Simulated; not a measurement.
# Ionisation potential and electron affinity of GeS (puckered)

Aim: where the band edges of GeS (puckered) lie below the vacuum, level by level.

Main program and level: unnamed code; density functionals and G0W0, plane waves, PAW, Coulomb interaction cut off across the vacuum.

**1. Starting point**

The cell holds 4 atoms: 2 Ge and 2 S. Cell: a = 4.278 Å, b = 3.690 Å, c = 28.300 Å, α = 90.0°, β = 90.0°, γ = 90.0°. Vacuum lies along c.

The structure was relaxed with PBE-D3(BJ). In the band run's own cell and settings the largest force is 0.06 eV/Å. The runs that relaxed it are not among those shown. The default PAW set here is soft_2. Its files were made with PBE. The Coulomb interaction is cut off across the vacuum.

**2. PBE, 4×6×1 mesh**

The cheap functional maps the bands first; the places of the edges decide which points the dearer methods must see.

This step: DFT, PBE, plane waves, PAW.

input.yaml reads:

```yaml
crystal:
  lattice:
    - [4.2775017456, 0.0, 0.0]
    - [0.0, 3.6898623799, 0.0]
    - [0.0, 0.0, 28.3]
  atoms:
    - { symbol: Ge, position: [0.1204438303, 0.25, 0.4549281133] }
    - { symbol: Ge, position: [0.6204438303, 0.75, 0.5450718867] }
    - { symbol: S, position: [0.5055561697, 0.75, 0.4617549208] }
    - { symbol: S, position: [1.0055561697, 0.25, 0.5382450792] }
  periodic: [true, true, false]
kpoints:
  mp_grid: { grid: [4, 6, 1] }
  band_path:
    path: [[0, 0, 0], [0.5, 0, 0], [0.5, 0.5, 0], [0, 0.5, 0], [0, 0, 0]]
    npoints: 10
hamiltonian:
  xc: pbe
scf:
  occupations: { method: fermi_dirac, width: 0.02 }
  n_extra_bands: 5
output:
  eigenvalues: true
  forces: true
  stress: true
  write_density: true
  write_potential: true
  elf: true
  volumetric_format: npy
```

On the command line:

```sh
$ dft run input.yaml --threads 3 --pin off --max-ram 92160MiB --backend cuda --events-out ev --progress --plain --runs-dir out --devices 1 --max-vram 13GiB
```

Numbers of over 12 decimals in the logs are rounded to 6 here.

Log:

```text
scf.n_extra_bands = 5 over 20 filled bands (N_el = 40.0): the run solves 25 bands
GPUs: using 1 of 1 available (devices: 1).
Engine: dft, x86_64-unknown-linux-gnu
Pseudopotentials: kind: paw
Pseudopotential: Ge, paw, valence charge 14, recommended cutoff 420 eV (normal), Ge.paw
Pseudopotential: S, paw, valence charge 6, recommended cutoff 420 eV (normal), S.paw
Functional definition: PBE
  parameter kappa = 0.804
  parameter beta = 0.066725
  exchange = pbe_x(kappa = kappa, mu = beta*pi^2/3)
  correlation = pbe_c(beta = beta)
device memory: the entry about to start is reckoned to put 2.5 GiB on a device that reports 51.8 GiB free (of which the cap on the GPU budget leaves the run 13.0 GiB)
GPU FFT provider: cuFFT
GPU libraries: cuBLAS 13.8.2, cuFFT 12.4.0, cuSOLVER 12.3.4
Crystal: 4 atoms, lattice volume = 446.670 Å³
Basis set: ecut = 420 eV, 8765 PW (Γ), exchange–correlation on 60×50×384 points (8 copies of the dense FFT grid, shifted against one another)
Bands: 25, of which v1, the nominal top of the filled ones, is band 20 counted from 1 (19 counted from 0)
Symmetry: 4 space group operations
Space group: Pmn21 (ITA 31), of the structure as read, at distance tolerance 7.6e-5 Å
k-points: 12 of 24 (time reversal used)
Non-local potential: Ge, projectors of the file, l = 0: 2, l = 1: 2, l = 2: 3, l = 3: 1
Non-local potential: S, projectors of the file, l = 0: 2, l = 1: 2, l = 2: 2
PAW form: soft (Blöchl's): semilocal exchange-correlation on the pseudo side does not see the compensation charge
PAW one-centre angular grid: Ge, 590 points (default); XC on 64 Gauss nodes
PAW one-centre angular grid: S, 110 points (default); XC on 64 Gauss nodes
Initial density: superposition of atomic densities (neutral atoms: chi_scale 0, normalization atom), corrected by the library's trained network
Initial wavefunctions: pseudopotential atomic-orbital guess
GPU buffer pool allocated for 144000 grid points (all kernels)
GPU transforms: local potential and band sums: pruned to the plane-wave sphere, on 30×25×192
Functional: x = pbe(κ = 0.804, μ = 0.219515), c = pbe(β = 0.066725)
SCF iter   1: F=—  HF=-10395.031947 eV  |F-HF|=—  |Δ(HF+E_count)|=         —  Δρ=1.05e-3  dr2=9.66e-3  ethr=1.77e-3  ⟨swp⟩=10.5  Hψ=1854  notcnv=0
preconditioner: auto → Resta (q_TF=auto, 1.825 Å⁻¹)  ε∞=1.8  [insulator: Δε(μ)=1.836 eV  Ē_g=8.996 eV  σ=0.020 eV  W_gap=1.00  n_scr=44 (ndim 8)  ℏωp=7.9 eV  f_vac=0.765  D(μ)=0.00/eV (n_scr^D=0)  ε∞_Penn≈1.8  vacuum switching on, ρ_ref=5.9e-3 e/Å³]
SCF iter   2: F=—  HF=-10395.029956 eV  |F-HF|=—  |Δ(HF+E_count)|=   1.99e-3  Δρ=4.42e-4  dr2=1.46e-3  ethr=2.42e-5  ⟨swp⟩=4.2  Hψ=865  notcnv=0  defer=12
SCF iter   3: F=—  HF=-10395.030294 eV  |F-HF|=—  |Δ(HF+E_count)|=   3.38e-4  Δρ=1.53e-4  dr2=1.83e-4  ethr=3.65e-6  ⟨swp⟩=3.6  Hψ=658  notcnv=0  defer=12
SCF iter   4: F=—  HF=-10395.030317 eV  |F-HF|=—  |Δ(HF+E_count)|=   2.31e-5  Δρ=6.33e-5  dr2=3.36e-5  ethr=4.57e-7  ⟨swp⟩=2.6  Hψ=555  notcnv=0  defer=12
SCF iter   5: F=—  HF=-10395.030343 eV  |F-HF|=—  |Δ(HF+E_count)|=   2.54e-5  Δρ=1.95e-5  dr2=1.69e-6  ethr=8.39e-8  ⟨swp⟩=3.3  Hψ=653  notcnv=0  defer=12
SCF iter   6: F=—  HF=-10395.030343 eV  |F-HF|=—  |Δ(HF+E_count)|=   5.01e-7  Δρ=6.01e-6  dr2=1.45e-7  ethr=4.22e-9  ⟨swp⟩=3.4  Hψ=619  notcnv=0  defer=12
SCF iter   7: F=-10395.030343 eV  HF=-10395.030343 eV  |F-HF|=1.35e-8  |Δ(HF+E_count)|=   1.33e-7  Δρ=1.22e-6  dr2=6.93e-9  ethr=2.50e-10  ⟨swp⟩=19.8  Hψ=3225  notcnv=0
SCF 1 converged in 7 iterations: F = -10395.030343 eV  dr2 = 6.93e-9
[...]
device memory: the entry about to start is reckoned to put 3.1 GiB on a device that reports 51.3 GiB free (of which the cap on the GPU budget leaves the run 13.0 GiB)
NSCF: frozen V_eff on 41 k-points
SCF converged after 7 iterations
Free energy (F): -10395.030343 eV
Harris-Foulkes:  -10395.030343 eV  (|F-HF|=1.35e-8)
Internal energy: -10395.030343 eV  (E = F + TS)
E sigma→0 (E₀):  -10395.030343 eV
Fermi energy:    -4.106877 eV
--- Per-component energies (eV) ---
  E_band       = -788.924574
  E_kinetic    = 431.001140
  E_local      = -56346.877284  (includes V_loc(G=0)·N_el)
  E_nonlocal   = 885.476779
  E_hartree    = 27580.056032
  E_xc         = -343.903981
  E_vxc        = -301.525220  (∫ρ·V_xc dr)
  E_paw        = -5230.240990  (= ΣΔE_a)
  E_vpaw       = -617.118662  (= ΣTr[D̂ρ^β])
  E_aug_tail   = 0.000598  (compensation charges beyond the density's cutoff)
  E_ewald      = 22629.457362
  E_smearing   = -0.000000  (= −TS)
  E_closure    = 0.000000  (closes the sum)
  Σ components = -10395.030343   (vs F -10395.030343, Δ=0.00e0)
--- Forces (eV/Å), atoms counted from 1 ---
  atom   1  Ge     0.00260422     0.00000000    -0.01775989
  atom   2  Ge     0.00260422     0.00000000     0.01775989
  atom   3  S     -0.00260624    -0.00000000    -0.05869366
  atom   4  S     -0.00260624    -0.00000000     0.05869366
  max |Σ_I F_I| component: 4.05e-6 eV/Å
--- 2D stress c σ (N/m, compression-positive) ---
        0.516451       0.000000       0.000000
        0.000000       0.607404       0.000000
        0.000000       0.000000       0.000000
  P = ½ c Tr σ = 0.5619 N/m
--- Band table (eV; the first three rows and the last of 12) ---
  k-point 0: bands = [... 16 lower, -7.9863, -6.6030, -6.5466, -5.0126, -3.1944, -1.9720 (-1.9720°), -1.2582 (-1.2582°), -0.5604, ... 1 higher]
  k-point 1: bands = [... 16 lower, -8.0393, -6.8604, -6.1454, -5.1722, -2.9714, -1.9110, -1.1245 (-1.1245°), -0.9486, ... 1 higher]
  k-point 2: bands = [... 16 lower, -7.5541, -6.9060, -5.7410, -5.6682, -3.1626, -2.2934, -2.0594, -1.7872, ... 1 higher]
  k-point 11: bands = [... 16 lower, -8.6013, -8.6013, -6.2994, -6.2994, -1.3079, -1.3079, 0.0410, 0.0410, ... 1 higher]
  ° read free of the cell's end (the report's vacuum.weakly_bound_levels)
```

Wall time 6 s (1 × NVIDIA H100 80GB HBM3 (shared by 6 runs) with 3 threads of AMD EPYC 7R13 (Zen 3), shared host); peak memory 1.1 GiB; 8.7 s of CPU time.

This step gave:

```
filled bands                    : 20
gap                             : 1.585 eV
valence top at                  : k = (0.400, 0.000, 0.000)
conduction bottom at            : k = (0.000, 0.400, 0.000)
least direct gap                : 1.818 eV
cell height                     : 28.3 Å
thickness between outer atoms   : 2.551 Å
ionisation potential (top face) : 4.873 eV
electron affinity (top face)    : 3.288 eV
```

The gap is indirect, with the least direct gap 0.23 eV higher.

Planar mean of the electrostatic potential energy against height above the sheet's middle:

height above the sheet's middle (Å), planar mean of the electrostatic potential energy (eV) and a bar from the least value:
```
       -5        0.0 ##############################
       -4        0.0 ##############################
       -3       -0.3 #############################
       -2       -5.0 ###################
       -1      -14.1 
        0       -3.1 #######################
        1      -14.1 
        2       -5.0 ###################
        3       -0.3 #############################
        4        0.0 ##############################
        5        0.0 ##############################
```

**3. HSE06, 4×6×1 mesh**

HSE06 mixes in a quarter of exact exchange at short range. Exchange couples all pairs of k points, which makes a full band path dear, so levels are read on the mesh and at chosen points.

This step: DFT, HSE06, plane waves, PAW.

input.yaml reads:

```yaml
crystal:
  lattice:
    - [4.2775017456, 0.0, 0.0]
    - [0.0, 3.6898623799, 0.0]
    - [0.0, 0.0, 28.3]
  atoms:
    - { symbol: Ge, position: [0.1204438303, 0.25, 0.4549281133] }
    - { symbol: Ge, position: [0.6204438303, 0.75, 0.5450718867] }
    - { symbol: S, position: [0.5055561697, 0.75, 0.4617549208] }
    - { symbol: S, position: [1.0055561697, 0.25, 0.5382450792] }
  periodic: [true, true, false]
kpoints:
  mp_grid: { grid: [4, 6, 1] }
  band_path:
    path:
      - [0.0, 0.0, 0.0]
      - [0.5, 0.0, 0.0]
      - [0.5, 0.5, 0.0]
      - [0.0, 0.5, 0.0]
      - [0.4, 0.0, 0.0]
      - [0.0, 0.4, 0.0]
    npoints: 1
hamiltonian:
  xc: hse06
scf:
  occupations: { method: fixed }
  n_extra_bands: 5
output:
  eigenvalues: true
```

Log:

```text
[...]
GPUs: using 1 of 1 available (devices: 1).
[...]
davidson cushion auto → on  (no smearing: the cushion is to keep the highest requested band from converging to the state above it; pin scf.eigensolver.cushion to override)
[...]
GPU FFT provider: cuFFT
GPU libraries: cuBLAS 13.8.2, cuFFT 12.4.0, cuSOLVER 12.3.4
Crystal: 4 atoms, lattice volume = 446.670 Å³
Basis set: ecut = 420 eV, 8765 PW (Γ)
Bands: 25, of which v1, the nominal top of the filled ones, is band 20 counted from 1 (19 counted from 0)
[... 1 set-up line left out ...]
[...]
k-points: 12 of 24 (time reversal used)
[...]
GPU buffer pool allocated for 144000 grid points (all kernels)
[...]
SCF iter   1: F=—  HF=-10395.026951 eV  |F-HF|=—  |Δ(HF+E_count)|=         —  Δρ=1.10e-3  dr2=1.00e-2  ethr=1.77e-3  ⟨swp⟩=8.6  Hψ=1399  notcnv=0
[...]
NSCF: frozen V_eff on 6 k-points
hybrid SCF converged: 2 outer / 11 inner (+3 warm-up), last move |dexx| = 1.61e-6 eV, tail = 1.27e-7 eV
Stability not checked: this state was not tested for a lower state beside it, because the functional holds exact exchange (a hybrid, or Hartree-Fock), whose exchange loop this test does not read (fock_operator; see scf.lower_state_search)
Free energy (F): -10397.536318 eV
Frozen-core exchange: fock
[...]
Internal energy: -10397.536318 eV  (E = F + TS)
E sigma→0 (E₀):  -10397.536318 eV
Fermi energy:    -5.500532 eV
[...]
--- Band table (eV; the first three rows and the last of 12) ---
  k-point 0: bands = [... 16 lower, -8.7864, -7.2600, -7.2038, -5.5005, -2.9498, -1.6919, -0.8424, -0.4076, ... 1 higher]
  k-point 1: bands = [... 16 lower, -8.8244, -7.5786, -6.7013, -5.6735, -2.7038, -1.5579, -0.7333, -0.5281, ... 1 higher]
  k-point 2: bands = [... 16 lower, -8.3171, -7.6454, -6.2408, -6.1822, -2.9276, -1.9617, -1.7294, -1.4530, ... 1 higher]
  k-point 11: bands = [... 16 lower, -9.4338, -9.4338, -6.9285, -6.9285, -0.9323, -0.9323, 0.5452, 0.5452, ... 1 higher]
  the weakly bound empty levels are not read free of the cell's end (exact_exchange)
```

Run time: 28 s. Hardware: 1 × NVIDIA H100 80GB HBM3 (shared by 6 runs) with 3 threads; peak memory 1.6 GiB.

Numbers from this step:

```
gap                             : 2.198 eV
valence top at                  : k = (0.400, 0.000, 0.000)
conduction bottom at            : k = (0.000, 0.400, 0.000)
least direct gap                : 2.548 eV
cell height                     : 28.3 Å
thickness between outer atoms   : 2.551 Å
ionisation potential (top face) : 5.269 eV
electron affinity (top face)    : 3.071 eV
exact-exchange fraction         : 0.25
```

The gap stands +0.61 eV against PBE.

**4. G0W0@PBE, 378 bands, 6×6×1 mesh**

Now the one-shot GW correction: screening in the RPA, then the self-energy of the levels asked for.

This step: G0W0 on PBE, plane waves, PAW.

input.yaml reads:

```yaml
crystal:
  lattice:
    - [4.2775017456, 0.0, 0.0]
    - [0.0, 3.6898623799, 0.0]
    - [0.0, 0.0, 28.3]
  atoms:
    - { symbol: Ge, position: [0.1204438303, 0.25, 0.4549281133] }
    - { symbol: Ge, position: [0.6204438303, 0.75, 0.5450718867] }
    - { symbol: S, position: [0.5055561697, 0.75, 0.4617549208] }
    - { symbol: S, position: [1.0055561697, 0.25, 0.5382450792] }
  periodic: [true, true, false]
kpoints:
  mp_grid: { grid: [6, 6, 1] }
hamiltonian:
  xc: pbe
scf:
  occupations: { method: fixed }
gw:
  n_empty_bands: 358
  ecut_chi: 50
  qp_bands: [v2, c2]
  qp_kpoints: band_edges
  screening: { model: contour_deformation }
```

Log:

```text
GPUs: using 1 of 1 available (devices: 1).
[...]
GPU FFT provider: cuFFT
GPU libraries: cuBLAS 13.8.2, cuFFT 12.4.0, cuSOLVER 12.3.4
Crystal: 4 atoms, lattice volume = 446.670 Å³
Basis set: ecut = 420 eV, 8765 PW (Γ)
Bands: 24, of which v1, the nominal top of the filled ones, is band 20 counted from 1 (19 counted from 0)
[... 1 set-up line left out ...]
[...]
k-points: 16 of 36 (time reversal used)
[...]
1    22     -1.9114    -8.5757    -3.5860   -12.9467  0.7413    -1.1064    -1.1264  root
[...]
12    19     -5.2632   -15.8076     1.0665   -14.4592  0.7399    -5.5470    -5.5452  root
    12    20     -5.2632   -15.8076     1.0665   -14.4592  0.7399    -5.5470    -5.5452  root
    12    21     -2.6313    -9.4186    -3.0316   -13.1591  0.7538    -1.9098    -1.9225  root
    12    22     -2.6313    -9.4186    -3.0316   -13.1591  0.7538    -1.9098    -1.9225  root
[key lines of the parts left out:]
SCF converged after 7 iterations
Free energy (F): -10395.026153 eV
Fermi energy:    -4.946422 eV
```

Wall time 42 s (1 × NVIDIA H100 80GB HBM3 (shared by 6 runs) with 3 threads); peak memory 2.4 GiB; 78 s of CPU time.

Numbers from this step:

| Quantity | Value |
| --- | --- |
| bands summed | 378 |
| plane waves in the screening matrix | 353 |
| G0W0 gap on the mesh | 2.515 eV |
| k of the valence top | 0.3333, 0, 0 |
| k of the conduction bottom | 0, 0, 0 |
| starting gap on the mesh | 1.752 eV |
| least direct G0W0 gap on the computed points | 2.673 eV |

The gap on the mesh goes from 1.75 eV to 2.52 eV, a correction of +0.76 eV. Between the two edge states, bare exchange in place of the xc potential would open the gap by 5.06 eV, and correlation takes back 4.30 eV. The start differs from the 1.58 eV found before because this mesh misses an edge.

**5. G0W0@PBE, 885 bands, 6×6×1 mesh**

Bands and screening cutoff are moved together, since each hides the error of the other.

input.yaml, as its differences from that of step 4:

```diff
@@ -17,5 +17,6 @@
   occupations: { method: fixed }
+  convergence: { dr2_threshold: 1.0e-10 }
 gw:
-  n_empty_bands: 358
-  ecut_chi: 50
+  n_empty_bands: 865
+  ecut_chi: 90.0
   qp_bands: [v2, c2]
```

Log:

```text
GPUs: using 1 of 1 available (devices: 1).
[...]
GPU FFT provider: cuFFT
GPU libraries: cuBLAS 13.8.2, cuFFT 12.4.0, cuSOLVER 12.3.4
Crystal: 4 atoms, lattice volume = 446.670 Å³
Basis set: ecut = 420 eV, 8765 PW (Γ)
Bands: 24, of which v1, the nominal top of the filled ones, is band 20 counted from 1 (19 counted from 0)
[... 1 set-up line left out ...]
[...]
k-points: 16 of 36 (time reversal used)
[...]
1    22     -1.9113    -8.5757    -3.8088   -12.9467  0.7393    -1.3395    -1.3492  root
[...]
12    19     -5.2632   -15.8076     0.7891   -14.4592  0.7362    -5.8301    -5.8225  root
    12    20     -5.2632   -15.8076     0.7891   -14.4592  0.7362    -5.8301    -5.8225  root
    12    21     -2.6312    -9.4187    -3.2606   -13.1591  0.7512    -2.1460    -2.1514  root
    12    22     -2.6312    -9.4187    -3.2606   -13.1591  0.7512    -2.1460    -2.1514  root
[key lines of the parts left out:]
SCF converged after 9 iterations
Free energy (F): -10395.026153 eV
Fermi energy:    -4.946377 eV
```

Run time: 79 s. Hardware: 1 × NVIDIA H100 80GB HBM3 (shared by 6 runs) with 3 threads; peak memory 4.9 GiB; 1.9 min of CPU time.

Numbers from this step:

| Item | Value |
| --- | --- |
| bands summed | 885 |
| plane waves in the screening matrix | 885 |
| G0W0 gap on the mesh | 2.678 eV |
| k of the valence top | 0.3333, 0, 0 |
| k of the conduction bottom | 0, 0, 0 |
| starting gap on the mesh | 1.752 eV |
| least direct G0W0 gap on the computed points | 2.826 eV |

Against the run with 6×6×1 mesh, 358 empty bands, screening to 50 eV, the gap moves by +0.16 eV.

**6. Edges on one scale**

Energies in eV below the vacuum level of the top face. Times are wall times on 1 × NVIDIA H100 80GB HBM3 (shared by 6 runs) with 3 threads of AMD EPYC 7R13 (Zen 3), shared host, good to a factor of about two.

| level | mesh | ionisation potential | electron affinity | difference | time |
| --- | --- | --- | --- | --- | --- |
| PBE | 4×6×1 | 4.87 | 3.29 | 1.58 | 6 s |
| HSE06 | 4×6×1 | 5.27 | 3.07 | 2.20 | 28 s |
| G0W0@PBE, 378 bands | 6×6×1 | 5.17 | 2.66 | 2.52 | 42 s |
| G0W0@PBE, 885 bands | 6×6×1 | 5.48 | 2.80 | 2.68 | 79 s |

**7. Outcome**

```
PBE                                           : IP 4.87 eV, EA 3.29 eV
HSE06                                         : IP 5.27 eV, EA 3.07 eV
G0W0@PBE, 885 bands (short of the band limit) : IP 5.48 eV, EA 2.80 eV
estimated G0W0 limit                          : IP 5.71 eV, EA 2.91 eV
known limits                                  : not at the basis limit; coarse mesh for a sheet; no spin-orbit coupling
```

What this shows: From 378 to 885 bands the ionisation potential grows by +0.31 eV while the gap changes by +0.16 eV. A line in one over the bands estimates limits of 5.71 eV and 2.91 eV. The 6×6×1 mesh misses a band edge: over a band path and the mesh of a run apart the PBE gap is 1.58 eV, so the G0W0 gap over the zone may lie about 0.17 eV below its value on the mesh. Absolute G0W0 levels, the valence edge above all, usually converge more slowly with bands than the gap, and all values hold for this one mesh. The mesh in the plane is coarse for a sheet; gap and any exciton binding can still move on denser ones. The many-body steps are scalar-relativistic: spin-orbit coupling is not in them.

[Paths, hosts, dates, memory and timing lines, banners, echoed tables and standing remarks are left out of the program output.]

[Logs are printed without paths, hosts, clocks, repeated set-up lines and the standing remarks that a program may print on its own settings, such as how far it seeks lower states.]

[Runs of the session that timed out or met a known fault of the program may be left out.]

[Cells called generated may have been cut or substituted from an entry of the Crystallography Open Database or the Materials Project.]

[Hosts, paths, dates, database ids (printed as entryN), source tags and the programs' standing remarks are cut or masked in the printed files.]
